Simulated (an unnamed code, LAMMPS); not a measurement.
**A faulty run on glassy 81GeO2-15Li2O-4Gd2O3 (mol %) (83 atoms)**

Program: the unnamed code. The cell: 22 Ge, 8 Li, 2 Gd and 51 O.

Input file input.yaml:

```yaml
crystal:
  lattice:
    - [10.5456, 0.0, 0.0]
    - [0.0, 10.5456, 0.0]
    - [0.0, 0.0, 10.5456]
  atoms:
    - { symbol: Ge, position: [0.62587, 0.04234, 0.93208] }
    - { symbol: Ge, position: [0.29074, 0.37149, 0.86133] }
    - { symbol: Ge, position: [0.50504, 0.56595, 0.22074] }
    - { symbol: Ge, position: [0.96733, 0.67602, 0.81502] }
    - { symbol: Ge, position: [0.43401, 0.11561, 0.1842] }
    - { symbol: Ge, position: [0.25546, 0.79727, 0.85409] }
    - { symbol: Ge, position: [0.90497, 0.02979, 0.10875] }
    - { symbol: Ge, position: [0.07049, 0.26146, 0.41095] }
    - { symbol: Ge, position: [0.12955, 0.64413, 0.3379] }
    - { symbol: Ge, position: [0.81263, 0.31031, 0.23604] }
    - { symbol: Ge, position: [0.93699, 0.57734, 0.11926] }
    - { symbol: Ge, position: [0.59567, 0.46946, 0.94015] }
    - { symbol: Ge, position: [0.79767, 0.27597, 0.80011] }
    - { symbol: Ge, position: [0.86504, 0.81173, 0.34037] }
    - { symbol: Ge, position: [0.48355, 0.03608, 0.48061] }
    - { symbol: Ge, position: [0.32467, 0.81216, 0.16451] }
    - { symbol: Ge, position: [0.24303, 0.38107, 0.16671] }
    - { symbol: Ge, position: [0.56475, 0.74456, 0.79385] }
    [... 59 atom lines left out ...]
    - { symbol: O, position: [0.62891, 0.08252, 0.53482] }
    - { symbol: O, position: [0.7302, 0.12068, 0.82359] }
    - { symbol: O, position: [0.03128, 0.0316, 0.00909] }
    - { symbol: O, position: [0.14725, 0.33014, 0.28419] }
    - { symbol: O, position: [0.26006, 0.4655, 0.72344] }
    - { symbol: O, position: [0.96001, 0.2743, 0.82156] }
magnetization:
  spin_polarized: true
kpoints:
  mp_grid: { grid: [1, 1, 1] }
hamiltonian:
  xc: pbe
scf:
  occupations: { method: gaussian, width: 0.025 }
  eigensolver: { kind: { support_functions: { accuracy: medium, radius: 2.0 } } }
  max_iter: 50
output:
  forces: true
```

On the command line:

```bash
$ dft run input.yaml --threads 8 --pin off --max-ram 15872MiB --backend cpu --events-out ev --progress --plain --runs-dir out
```

Log:

```text
Warning: scf.eigensolver.kind.support_functions: disabling space-group detection — the functions' gradient is summed over unrotated k-points, so no spatial operation reduces the k-mesh or symmetrises the density; time reversal is kept, so that k and −k are solved as one point where they differ and the mesh holds both, and exact exchange and, on two spinor components, a DFT+U term hold to it where the run has them: [...]
Warning: basis.ecutwfc = 464 eV, auto-derived: no grid that the accuracy of the support functions lays serves the files at the lower one that their records recommend; a deck with other species or settings can derive another value
Warning: no check for spin states of lower energy is made in this run (scf.lower_state_search: light). The run can end over another state (by tenths of an eV in cells tried, by over 1 eV under hybrids) or in an unstable one: set starting moments, hold other totals of two channels (2 μB apart; [...]
settings of this run that can trade accuracy for cost: scf.eigensolver.kind.support_functions [...]
Engine: dft, x86_64-unknown-linux-gnu
Pseudopotentials: kind: paw
Pseudopotential: Ge, paw, valence charge 14, recommended cutoff 420 eV (normal), Ge.paw
Pseudopotential: Li, paw, valence charge 3, recommended cutoff 420 eV (normal), Li.paw
Pseudopotential: Gd, paw, valence charge 18, recommended cutoff 420 eV (normal), Gd.paw
Pseudopotential: O, paw, valence charge 6, recommended cutoff 420 eV (normal), O.paw
[... 5 lines on functional and potentials left out ...]
Error: SCF: the radius of support functions is under 3.52 Å, the least for these sites at the functions' level (scf.eigensolver.kind.support_functions.accuracy). Use scf.eigensolver.kind: auto, or type scf.eigensolver.kind.support_functions.radius at least as long, [...]
```

The job ended after 5.7 s (8 threads of Intel Xeon Platinum 8175M at 2.50GHz (Skylake/Cascade Lake), shared host; peak memory 0.44 GiB).

What is at fault here, and what would mend it?

A radius far too short: support_functions.radius = 2.0.

The fix is to leave the radius at the level's default.

The run ended with an error.

[Logs are printed without paths, hosts, clocks, repeated set-up lines and the standing remarks that a program may print on its own settings, such as how far it seeks lower states.]

[Hosts, paths, dates, database ids (printed as entryN), source tags and the programs' standing remarks are cut or masked in the printed files.]
